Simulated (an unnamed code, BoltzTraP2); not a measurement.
# Band extrema and thermoelectric coefficients of Sr2SeO (invented, started as CuAu-ordered zincblende), part 3 of 4

How do electrons and holes move in Sr2SeO (invented, started as CuAu-ordered zincblende)? Find the band edges, their curvature and the transport coefficients against doping.

unnamed code; DFT LDA, scalar-relativistic, plane waves, PAW.

So far, gap on the ground-state mesh (eV): step 2 (a first look on a coarse mesh) 1.51; step 3 (relaxing cell and atoms) 1.50; step 4 (relaxing cell and atoms, k-mesh 6×6×6, smearing width 0.02 eV) 1.59. The relaxed cell has a = 4.831, c = 4.060 Å (conventional setting).

## 6. Tight relaxation

The runs that follow take small differences, which need a base closer to rest than an ordinary relaxation gives.

Input file input.yaml:

```yaml
crystal:
  lattice:
    - [4.8314767782, 0.0, 0.0]
    - [0.0, 4.8314767782, 0.0]
    - [0.0, 0.0, 4.0602293591]
  atoms:
    - { symbol: O, position: [0.0, 0.0, 0.0] }
    - { symbol: Se, position: [0.5, 0.5, 0.5] }
    - { symbol: Sr, position: [0.0, 0.5, 0.001549228] }
    - { symbol: Sr, position: [0.5, 0.0, 0.998450772] }
kpoints:
  mp_grid: { grid: [6, 6, 8] }
hamiltonian:
  xc: lda
scf:
  occupations: { method: fixed }
output:
  forces: true
  stress: true
  eigenvalues: true
  write_density: true
  write_potential: true
  elf: true
  volumetric_format: npy
relax:
  adjacent_minimum: "off"
  f_tol: 0.001
  max_steps: 60
  cell: { stress_tol: 0.01 }
```

Command:

```
$ dft run input.yaml --threads 2 --pin off --max-ram 5120MiB --backend cpu --events-out ev --progress --plain --runs-dir out
```

Numbers of over 12 decimals in the logs are rounded to 6 here.

The program printed:

```text
[...]
Crystal: 4 atoms, lattice volume = 94.779 Å³
Basis set: ecut = 420 eV, 1865 PW (Γ)
Bands: 26, of which v1, the nominal top of the filled ones, is band 21 counted from 1 (20 counted from 0)
Symmetry: 8 space group operations
[...]
k-points: 50 of 288 (time reversal used)
[...]
SCF iter   1: F=—  HF=-12833.628854 eV  |F-HF|=—  |Δ(HF+E_count)|=         —  Δρ=8.57e-3  dr2=5.89e-2  ethr=1.77e-3  ⟨swp⟩=5.6  Hψ=5615  notcnv=0  defer=94
[...]
SCF iter   7: F=-12833.617446 eV  HF=-12833.617446 eV  |F-HF|=8.73e-10  |Δ(HF+E_count)|=   1.29e-7  Δρ=5.69e-6  dr2=4.23e-8  ethr=2.38e-10  ⟨swp⟩=18.1  Hψ=13399  notcnv=0
SCF 1 converged in 7 iterations: F = -12833.617446 eV  dr2 = 4.23e-8
[...]
relax step   1: F+E_penalty+E_count = -12833.61744588 eV  Δ(F+E_penalty+E_count) = +0.000e0 eV  max|allowed force component| = 3.468e-4 eV/Å  Δτ_max = 0.0000 Å  P = +0.015 GPa  Ω = 94.779 Å³  (7 SCF iters, dr2 threshold 1.00e-7 eV, accepted)
Crystal: 4 atoms, lattice volume = 94.775 Å³
[...]
SCF iter   5: F=-12833.617455 eV  HF=-12833.617455 eV  |F-HF|=1.26e-9  |Δ(HF+E_count)|=   2.86e-9  Δρ=8.81e-7  dr2=1.14e-9  ethr=1.24e-11  ⟨swp⟩=12.9  Hψ=10313  notcnv=0
SCF 2 converged in 5 iterations: F = -12833.617455 eV  dr2 = 1.14e-9
relax step   2: F+E_penalty+E_count = -12833.61745469 eV  Δ(F+E_penalty+E_count) = -8.811e-6 eV  max|allowed force component| = 4.178e-4 eV/Å  Δτ_max = 0.0002 Å  P = -0.016 GPa  Ω = 94.775 Å³  energy of the carried Pulay correction = -6.913e-7 eV  (5 SCF iters, dr2 threshold 5.20e-9 eV, accepted)
Crystal: 4 atoms, lattice volume = 94.770 Å³
[...]
SCF iter   4: F=-12833.617469 eV  HF=-12833.617469 eV  |F-HF|=4.22e-10  |Δ(HF+E_count)|=   4.13e-9  Δρ=1.31e-6  dr2=2.19e-9  ethr=7.56e-12  ⟨swp⟩=10.6  Hψ=11019  notcnv=0
SCF 3 converged in 4 iterations: F = -12833.617469 eV  dr2 = 2.19e-9
relax step   3: F+E_penalty+E_count = -12833.61746885 eV  Δ(F+E_penalty+E_count) = -1.416e-5 eV  max|allowed force component| = 3.862e-4 eV/Å  Δτ_max = 0.0001 Å  P = -0.000 GPa  Ω = 94.770 Å³  energy of the carried Pulay correction = +6.755e-6 eV  (4 SCF iters, dr2 threshold 3.17e-9 eV, accepted)
[...]
relax step   4: F+E_penalty+E_count = -12833.61746909 eV  Δ(F+E_penalty+E_count) = -2.481e-7 eV  max|allowed force component| = 3.778e-4 eV/Å  Δτ_max = 0.0001 Å  P = +0.000 GPa  Ω = 94.770 Å³  energy of the carried Pulay correction = +6.917e-6 eV  (7 SCF iters, accepted)
[...]
relax step   5: F+E_penalty+E_count = -12833.61746752 eV  Δ(F+E_penalty+E_count) = +1.570e-6 eV  max|allowed force component| = 6.721e-5 eV/Å  Δτ_max = 0.0049 Å  P = -0.002 GPa  Ω = 94.773 Å³  energy of the carried Pulay correction = +3.212e-6 eV  (8 SCF iters, accepted)
[...]
relax step   6: F+E_penalty+E_count = -12833.61748432 eV  Δ(F+E_penalty+E_count) = -1.680e-5 eV  max|allowed force component| = 1.799e-5 eV/Å  Δτ_max = 0.0014 Å  P = +0.007 GPa  Ω = 94.758 Å³  energy of the carried Pulay correction = +2.014e-5 eV  (8 SCF iters, accepted)
[...]
SCF iter   5: F=-12833.617471 eV  HF=-12833.617471 eV  |F-HF|=1.82e-12  |Δ(HF+E_count)|=  2.18e-11  Δρ=4.73e-8  dr2=1.36e-12  ethr=1.00e-12  ⟨swp⟩=14.3  Hψ=9764  notcnv=0
SCF 7 converged in 5 iterations: F = -12833.617471 eV  dr2 = 1.36e-12
relax step   7: F+E_penalty+E_count = -12833.61747145 eV  Δ(F+E_penalty+E_count) = +1.287e-5 eV  max|allowed force component| = 1.810e-5 eV/Å  Δτ_max = 0.0000 Å  P = +0.006 GPa  Ω = 94.758 Å³  stress off target by 6.70e-3 GPa  SCF on the basis re-selected at this cell (its energy is not comparable with the rows above)  (5 SCF iters)
[...]
SCF converged after 5 iterations
Free energy (F): -12833.617471 eV
[...]
Internal energy: -12833.617471 eV  (E = F + TS)
E sigma→0 (E₀):  -12833.617471 eV
Fermi energy:    7.073540 eV
[...]
--- Forces (eV/Å), atoms counted from 1 ---
  atom   1  O     -0.00000000     0.00000000    -0.00000000
  atom   2  Se    -0.00000000     0.00000000    -0.00000000
  atom   3  Sr     0.00000000    -0.00000000     0.00001810
  atom   4  Sr     0.00000000    -0.00000000    -0.00001810
  max |Σ_I F_I| component: 2.71e-19 eV/Å
--- Stress (GPa, compression-positive) ---
        0.006699      -0.000000       0.000000
       -0.000000       0.006699       0.000000
        0.000000       0.000000       0.005656
  P = ⅓ Tr σ = 0.0064 GPa (0.064 kbar)
--- Band table (eV; the first three rows and the last of 50) ---
  k-point 0: bands = [... 17 lower, 6.4138, 6.9934, 7.0735, 7.0735, 8.6687, 9.8450, 9.9273, 10.3561, ... 1 higher]
  k-point 1: bands = [... 17 lower, 5.8647, 6.8234, 7.0574, 7.0574, 9.1931, 9.9893, 10.5897, 10.6672, ... 1 higher]
  k-point 2: bands = [... 17 lower, 5.5537, 6.5661, 7.0390, 7.0390, 10.1504, 10.2294, 11.5657, 12.0805, ... 1 higher]
  k-point 49: bands = [... 17 lower, 5.2081, 5.5147, 5.8278, 5.8278, 10.5518, 10.5518, 11.6967, 12.6665, ... 1 higher]
--- Relaxed structure (6 steps of the walk, 6 accepted, 1 SCFs on fresh bases) ---
[...]
cell:  # Å, volume = 94.7585 Å³
    - [4.832706, 0, 1.9903633945382267e-19]
    - [0, 4.832706, 0]
    - [1.6726421880460327e-19, 0, 4.057302]
  atoms:
    - { symbol: O, position: [0, 0, 0] }
    - { symbol: Se, position: [0.5, 0.5, 0.5] }
    - { symbol: Sr, position: [0, 0.5, -6.992904260324474e-5] }
    - { symbol: Sr, position: [0.5, 0, 1.000070] }
```

The job ended after 27 s (2 threads of Intel Xeon Platinum 8559C (Emerald Rapids), shared host; peak memory 0.47 GiB; 54 s of CPU time).

The steps of the relaxation:

| step | energy less that of the first step (eV) | largest force component (eV/Å) | pressure (GPa) | volume (Å³) |
| --- | --- | --- | --- | --- |
| 1 | 0.0000 | 0.0003 | 0.02 | 94.78 |
| 2 | 0.0000 | 0.0004 | -0.02 | 94.78 |
| 3 | 0.0000 | 0.0004 | 0.00 | 94.77 |
| 4 | 0.0000 | 0.0004 | 0.00 | 94.77 |
| 5 | 0.0000 | 0.0001 | 0.00 | 94.77 |
| 6 | 0.0000 | 0.0000 | 0.01 | 94.76 |
| 7* | 0.0000 | 0.0000 | 0.01 | 94.76 |

Relaxation steps marked * repeat the geometry before them on a plane-wave basis chosen anew for their cell, so energy and pressure can jump there.

The run keeps the 8 symmetry operations that it works with, so distortions that break them were not tested.

| cell as run | before | after | change |
| --- | --- | --- | --- |
| a (Å) | 4.831 | 4.833 | +0.0 % |
| b (Å) | 4.831 | 4.833 | +0.0 % |
| c (Å) | 4.060 | 4.057 | -0.1 % |
| volume (Å³/atom) | 23.69 | 23.69 | -0.0 % |

Final coordinates:

```xyz
4
Lattice="4.8327 0.0000 0.0000 0.0000 4.8327 0.0000 0.0000 0.0000 4.0573" Properties=species:S:1:pos:R:3 pbc="T T T"
O     0.0000    0.0000    0.0000
Se    2.4164    2.4164    2.0287
Sr    0.0000    2.4164   -0.0003
Sr    2.4164    0.0000    4.0576
```

Numbers from this step:

```yaml
free_energy: -12833.6175 eV
pressure: 0.006351 GPa
gap_on_the_ground_state_mesh: 1.595 eV
direct_gap_on_the_ground_state_mesh: 1.595 eV
```

ELF in the ab plane at fractional z = 0.000, with atoms of O and Sr within 0.2 Å of it. It is the smooth field of the valence electrons, not physical close to the nuclei.

Ten even steps from '_' (0.02) to '@' (0.83), each cell a mean:
```
##@@%%::++@@**==%%@@::==@@%%
@@@@**..--@@@@@@@@##..--%%@@
++==--__..==##%%**::__..--==
--::..______......______..::
@@%%++..______________::##@@
##@@@@==____________..**@@%%
__##@@++____....____..%%@@==
--%%@@==______..____..##@@**
@@@@##::______________==@@@@
**++::________________..--++
::::..____::==++==..____..::
%%##++..::##@@@@@@++..--**%%
%%@@##::++@@%%##@@%%::==@@@@
==%%%%::**@@--__##@@--++@@##
```
Columns run along a (4.8 Å), rows up along b (4.8 Å). Atoms in or near the plane, at fractional coordinates: O at (0.00, 0.00), Sr at (0.00, 0.50), Sr at (0.50, 0.00).

Electrostatic potential energy in the ab plane at fractional z = 0.000, with atoms of O and Sr within 0.2 Å of it. With pseudopotentials it is smooth inside the atoms' cores, unlike the true potential.

Values in eV, 14 rows by 14 columns, each cell a mean:
```
 -37  -20    5    7   -4  -50 -114 -126  -91  -22    2    9   -4  -30
  -9    2   10    8    1  -17  -49  -60  -35   -6    5   10    8   -4
   8    9   10    8    5    0   -7   -9   -4    3    7    9   10    9
   2    4    6    7    7    6    4    4    5    6    7    7    5    2
 -28  -14   -1    5    7    8    8    8    8    8    6    3   -6  -22
-107  -67  -17    1    7    9   10   10   10    8    5   -4  -35  -91
-133 -103  -31   -1    7    9   10   10   10    8    4   -9  -60 -126
-126  -88  -25    0    7    9   10   10   10    8    4   -7  -49 -114
 -62  -35   -7    3    7    9    9    9    9    8    6    0  -17  -50
  -6   -1    3    6    7    7    7    7    7    7    7    5    1   -4
   7    8    8    8    6    3    0   -1    1    5    7    8    8    7
   2    8   10    8    3   -7  -25  -31  -17   -1    6   10   10    5
 -26  -11    8    8   -1  -35  -88 -103  -67  -14    4    9    2  -20
 -47  -26    2    7   -6  -62 -126 -133 -107  -28    2    8   -9  -37
```
Columns run along a (4.8 Å; values clipped at the 3rd and 97th percentile), rows up along b (4.8 Å). Atoms in or near the plane, at fractional coordinates: O at (0.00, 0.00), Sr at (0.00, 0.50), Sr at (0.50, 0.00).

Valence density in the ab plane at fractional z = 0.000, with atoms of O and Sr within 0.2 Å of it. It is the smooth field of the valence electrons, not physical close to the nuclei.

Values in e/Å³, 14 rows by 14 columns, each cell a mean:
```
5.6 3.0 0.9 0.3 0.6 2.0 2.5 2.3 2.5 1.3 0.4 0.4 1.5 4.4
1.9 1.1 0.4 0.2 0.3 1.1 1.9 2.1 1.6 0.6 0.2 0.3 0.7 1.5
0.5 0.4 0.2 0.1 0.1 0.3 0.6 0.7 0.5 0.2 0.1 0.1 0.3 0.4
0.5 0.3 0.2 0.1 0.1 0.1 0.1 0.2 0.1 0.1 0.1 0.1 0.2 0.4
1.5 1.0 0.4 0.1 0.1 0.1 0.1 0.1 0.1 0.1 0.1 0.2 0.6 1.3
2.6 2.2 1.1 0.3 0.1 0.1 0.1 0.1 0.1 0.1 0.1 0.5 1.6 2.5
1.7 2.5 1.5 0.4 0.1 0.1 0.1 0.1 0.1 0.1 0.2 0.7 2.1 2.3
2.2 2.5 1.3 0.3 0.1 0.1 0.1 0.1 0.1 0.1 0.1 0.6 1.9 2.5
2.2 1.6 0.7 0.2 0.1 0.1 0.1 0.1 0.1 0.1 0.1 0.3 1.1 2.0
0.7 0.5 0.2 0.1 0.1 0.1 0.1 0.1 0.1 0.1 0.1 0.1 0.3 0.6
0.4 0.3 0.2 0.1 0.1 0.2 0.3 0.4 0.3 0.1 0.1 0.1 0.2 0.3
1.0 0.7 0.3 0.2 0.2 0.7 1.3 1.5 1.1 0.4 0.2 0.2 0.4 0.9
3.9 2.1 0.7 0.3 0.5 1.6 2.5 2.5 2.2 1.0 0.3 0.4 1.1 3.0
7.0 3.9 1.0 0.4 0.7 2.2 2.2 1.7 2.6 1.5 0.5 0.5 1.9 5.6
```
Columns run along a (4.8 Å), rows up along b (4.8 Å). Atoms in or near the plane, at fractional coordinates: O at (0.00, 0.00), Sr at (0.00, 0.50), Sr at (0.50, 0.00).

## 7. Band mesh and path

A mesh of 12×12×14 points at fixed density shows where the extrema lie and feeds the interpolation.

Input file input.yaml:

```yaml
crystal:
  lattice:
    - [4.8327060854, 0.0, 0.0]
    - [0.0, 4.8327060854, 0.0]
    - [0.0, 0.0, 4.0573022502]
  atoms:
    - { symbol: O, position: [0.0, 0.0, 0.0] }
    - { symbol: Se, position: [0.5, 0.5, 0.5] }
    - { symbol: Sr, position: [0.0, 0.5, -6.9929e-05] }
    - { symbol: Sr, position: [0.5, 0.0, 1.000069929] }
kpoints:
  mp_grid: { grid: [6, 6, 8] }
  band_path:
    path:
      - [[0.0, 0.0, 0.0], [0.0, 0.5, 0.0], [0.5, 0.5, 0.0], [0.0, 0.0, 0.0], [0.0, 0.0, 0.5], [0.0, 0.5, 0.5], [0.5, 0.5, 0.5], [0.0, 0.0, 0.5]]
      - [[0.0, 0.5, 0.0], [0.0, 0.5, 0.5]]
      - [[0.5, 0.5, 0.0], [0.5, 0.5, 0.5]]
    npoints: 8
hamiltonian:
  xc: lda
scf:
  occupations: { method: gaussian, width: 0.01 }
  n_extra_bands: 10
output:
  eigenvalues: true
  boltztrap: { nscf_kmesh: [12, 12, 14] }
checkpoint:
  read: start.run
  write: ck
  compress: false
  write_wavefunctions: false
  write_every: 100000
```

The program printed:

```text
[...]
Crystal: 4 atoms, lattice volume = 94.758 Å³
Basis set: ecut = 420 eV, 1865 PW (Γ)
Bands: 31, of which v1, the nominal top of the filled ones, is band 21 counted from 1 (20 counted from 0)
Symmetry: 8 space group operations
[...]
k-points: 50 of 288 (time reversal used)
[...]
SCF iter   3: F=-12833.617471 eV  HF=-12833.617471 eV  |F-HF|=9.82e-11  |Δ(HF+E_count)|=  2.36e-10  Δρ=5.90e-7  dr2=1.73e-10  ethr=2.80e-12  ⟨swp⟩=1.0  Hψ=3486  notcnv=0
SCF 1 converged in 3 iterations: F = -12833.617471 eV  dr2 = 1.73e-10
[...]
NSCF: frozen V_eff on 75 k-points
[...]
SCF converged after 3 iterations
Free energy (F): -12833.617471 eV
[...]
Internal energy: -12833.617471 eV  (E = F + TS)
E sigma→0 (E₀):  -12833.617471 eV
Fermi energy:    7.871143 eV
[...]
--- Band table (eV; the first three rows and the last of 50) ---
  k-point 0: bands = [... 17 lower, 6.4138, 6.9934, 7.0735, 7.0735, 8.6687, 9.8450, 9.9273, 10.3561, ... 6 higher]
  k-point 1: bands = [... 17 lower, 5.8647, 6.8234, 7.0574, 7.0574, 9.1931, 9.9893, 10.5897, 10.6672, ... 6 higher]
  k-point 2: bands = [... 17 lower, 5.5537, 6.5661, 7.0390, 7.0390, 10.1504, 10.2294, 11.5657, 12.0805, ... 6 higher]
  k-point 49: bands = [... 17 lower, 5.2081, 5.5147, 5.8278, 5.8278, 10.5518, 10.5518, 11.6967, 12.6665, ... 6 higher]
```

It took 18 s on 2 threads; peak memory 0.61 GiB.

Electronic bands along the path, in eV, zero at the Fermi level of the run; v1 is the highest filled band, c1 the lowest empty one:

| point | v4 | v3 | v2 | v1 | c1 | c2 | c3 | c4 |
| --- | --- | --- | --- | --- | --- | --- | --- | --- |
| Γ | -1.46 | -0.88 | -0.80 | -0.80 | 0.80 | 1.97 | 2.06 | 2.48 |
| halfway | -1.73 | -1.69 | -1.07 | -0.99 | 1.32 | 2.51 | 2.93 | 3.51 |
| X | -1.90 | -1.88 | -1.21 | -1.14 | 1.96 | 3.19 | 3.77 | 4.44 |
| halfway | -2.19 | -2.14 | -1.84 | -1.34 | 2.60 | 3.41 | 4.44 | 4.64 |
| M | -2.36 | -2.35 | -2.35 | -1.47 | 3.43 | 3.43 | 3.94 | 5.17 |
| halfway | -1.93 | -1.82 | -1.65 | -1.22 | 1.78 | 3.48 | 3.52 | 4.04 |
| Γ | -1.46 | -0.88 | -0.80 | -0.80 | 0.80 | 1.97 | 2.06 | 2.48 |
| halfway | -2.32 | -1.30 | -0.83 | -0.83 | 2.28 | 2.36 | 3.69 | 4.21 |
| Z | -2.71 | -1.57 | -0.84 | -0.84 | 2.54 | 4.73 | 4.82 | 4.82 |
| halfway | -2.62 | -1.66 | -1.36 | -0.96 | 3.16 | 4.01 | 4.71 | 4.85 |
| R | -2.54 | -2.40 | -1.10 | -1.06 | 3.42 | 3.67 | 4.06 | 4.82 |
| halfway | -2.52 | -2.29 | -1.93 | -1.52 | 3.07 | 3.42 | 3.72 | 4.83 |
| A | -2.66 | -2.36 | -2.04 | -2.04 | 2.68 | 2.68 | 3.83 | 4.79 |
| halfway | -2.38 | -1.81 | -1.78 | -1.49 | 3.21 | 3.87 | 4.31 | 4.88 |
| Z | -2.71 | -1.57 | -0.84 | -0.84 | 2.54 | 4.73 | 4.82 | 4.82 |
| jump to X | -1.90 | -1.88 | -1.21 | -1.14 | 1.96 | 3.19 | 3.77 | 4.44 |
| halfway | -2.43 | -2.23 | -1.29 | -1.10 | 3.13 | 4.03 | 4.11 | 4.33 |
| R | -2.54 | -2.40 | -1.10 | -1.06 | 3.42 | 3.67 | 4.06 | 4.82 |
| jump to M | -2.36 | -2.35 | -2.35 | -1.47 | 3.43 | 3.43 | 3.94 | 5.17 |
| halfway | -2.54 | -2.26 | -2.26 | -1.95 | 3.43 | 3.43 | 3.91 | 5.30 |
| A | -2.66 | -2.36 | -2.04 | -2.04 | 2.68 | 2.68 | 3.83 | 4.79 |

On this path the gap is direct, 1.60 eV, with the valence top at Γ and the conduction bottom at Γ.

## 8. Effective masses

The curvature is taken from levels at small steps around each extremum, in 13 directions and at two step lengths.

input.yaml, the sections that differ from step 7:

```yaml
kpoints:
  mp_grid: { grid: [6, 6, 8] }
output:
  eigenvalues: true
  eigenstates:
    kpoints:
      - [0.0, 0.0, 0.0]
      - [0.006153192, 0.0, 0.0]
      - [0.0, 0.006153192, 0.0]
      - [0.0, 0.0, 0.005165918]
      - [0.004350964, 0.004350964, 0.0]
      - [0.004350964, -0.004350964, 0.0]
      - [0.004350964, 0.0, 0.003652855]
      - [0.004350964, 0.0, -0.003652855]
      [... 151 more points cut here ...]
# crystal, hamiltonian, scf, checkpoint: as in step 7
```

The program printed:

```text
[...]
Crystal: 4 atoms, lattice volume = 94.758 Å³
Basis set: ecut = 420 eV, 1865 PW (Γ)
Bands: 31, of which v1, the nominal top of the filled ones, is band 21 counted from 1 (20 counted from 0)
Symmetry: 8 space group operations
[...]
k-points: 50 of 288 (time reversal used)
[...]
SCF iter   3: F=-12833.617471 eV  HF=-12833.617471 eV  |F-HF|=9.82e-11  |Δ(HF+E_count)|=  2.36e-10  Δρ=5.90e-7  dr2=1.73e-10  ethr=2.80e-12  ⟨swp⟩=1.0  Hψ=3486  notcnv=0
SCF 1 converged in 3 iterations: F = -12833.617471 eV  dr2 = 1.73e-10
[...]
SCF converged after 3 iterations
Free energy (F): -12833.617471 eV
[...]
Internal energy: -12833.617471 eV  (E = F + TS)
E sigma→0 (E₀):  -12833.617471 eV
Fermi energy:    7.871143 eV
[...]
--- Band table (eV; the first three rows and the last of 50) ---
  k-point 0: bands = [... 17 lower, 6.4138, 6.9934, 7.0735, 7.0735, 8.6687, 9.8450, 9.9273, 10.3561, ... 6 higher]
  k-point 1: bands = [... 17 lower, 5.8647, 6.8234, 7.0574, 7.0574, 9.1931, 9.9893, 10.5897, 10.6672, ... 6 higher]
  k-point 2: bands = [... 17 lower, 5.5537, 6.5661, 7.0390, 7.0390, 10.1504, 10.2294, 11.5657, 12.0805, ... 6 higher]
  k-point 49: bands = [... 17 lower, 5.2081, 5.5147, 5.8278, 5.8278, 10.5518, 10.5518, 11.6967, 12.6665, ... 6 higher]
```

Wall time 17 s (2 threads); peak memory 0.54 GiB.

Numbers from this step:

| Property | Result |
| --- | --- |
| gap | 1.595 eV |
| least direct gap at the extrema | 1.595 eV |

Principal masses from central differences at 0.008 and 0.03 1/Å; none where several bands meet, where no mass tensor could be fitted or where the gap at the point is too small for a parabola. Band extrema:

| band | point | k1 | k2 | k3 | valleys in the zone | degeneracy | E - E_VBM (eV) | direct gap there (eV) | m1 (m_e) | m2 (m_e) | m3 (m_e) | DOS mass of one valley (m_e) | conductivity mass (m_e) | non-parabolicity (1/eV) |
| --- | --- | --- | --- | --- | --- | --- | --- | --- | --- | --- | --- | --- | --- | --- |
| conduction | Γ | 0 | 0 | 0 | 1 | 1 | 1.595 | 1.595 | 0.199 | 0.608 | 0.608 | 0.419 | 0.361 | - |
| valence | Γ | 0 | 0 | 0 | 1 | 2 | 0 | 1.595 | - | - | - | - | - | - |
| valence | Z | 0 | 0 | -0.5 | 1 | 2 | -0.0384 | 3.379 | - | - | - | - | - | - |

Cartesian directions of the cell. Directional masses, by row:

| band | point | branch from the edge | offset from the edge (eV) | m along 100 (m_e) | m along 010 (m_e) | m along 001 (m_e) | m along 110 (m_e) | m along 101 (m_e) | m along 011 (m_e) | m along 111 (m_e) |
| --- | --- | --- | --- | --- | --- | --- | --- | --- | --- | --- |
| conduction | Γ | 1 | 0 | 0.608 | 0.608 | 0.199 | 0.608 | 0.3 | 0.3 | 0.361 |
| valence | Γ | 1 | 0 | 1.41 | 1.41 | 6.8 | 0.699 | 2.35 | 2.35 | 0.996 |
| valence | Γ | 2 | 0 | 0.287 | 0.287 | 6.8 | 0.36 | 0.551 | 0.551 | 0.526 |
| valence | Γ | 3 | 0.0802 | 1.43 | 1.43 | 0.529 | 1.43 | 0.774 | 0.774 | 0.911 |
| valence | Z | 1 | 0 | 2.28 | 2.28 | - | 0.649 | 4.41 | 4.41 | 0.956 |
| valence | Z | 2 | 0 | 0.365 | 0.365 | - | 0.604 | 0.692 | 0.692 | 0.844 |

The band alignment (eV, zero at the valence-band maximum):

|  | energy (eV) |
| --- | --- |
| conduction Γ | 1.59 |
| valence Γ | 0.00 |
| valence Γ | 0.00 |
| valence Γ | -0.08 |
| valence Z | -0.04 |
| valence Z | -0.04 |

The refined gap is 1.595 eV, within a few meV of the value on the ground-state mesh.

(Continued in part 4 of 4.)

[Launcher and loader lines and one remark on files are left out of these logs.]

[Logs are printed without paths, hosts, clocks, repeated set-up lines and the standing remarks that a program may print on its own settings, such as how far it seeks lower states.]

[Hosts, paths, dates, database ids (printed as entryN), source tags and the programs' standing remarks are cut or masked in the printed files.]
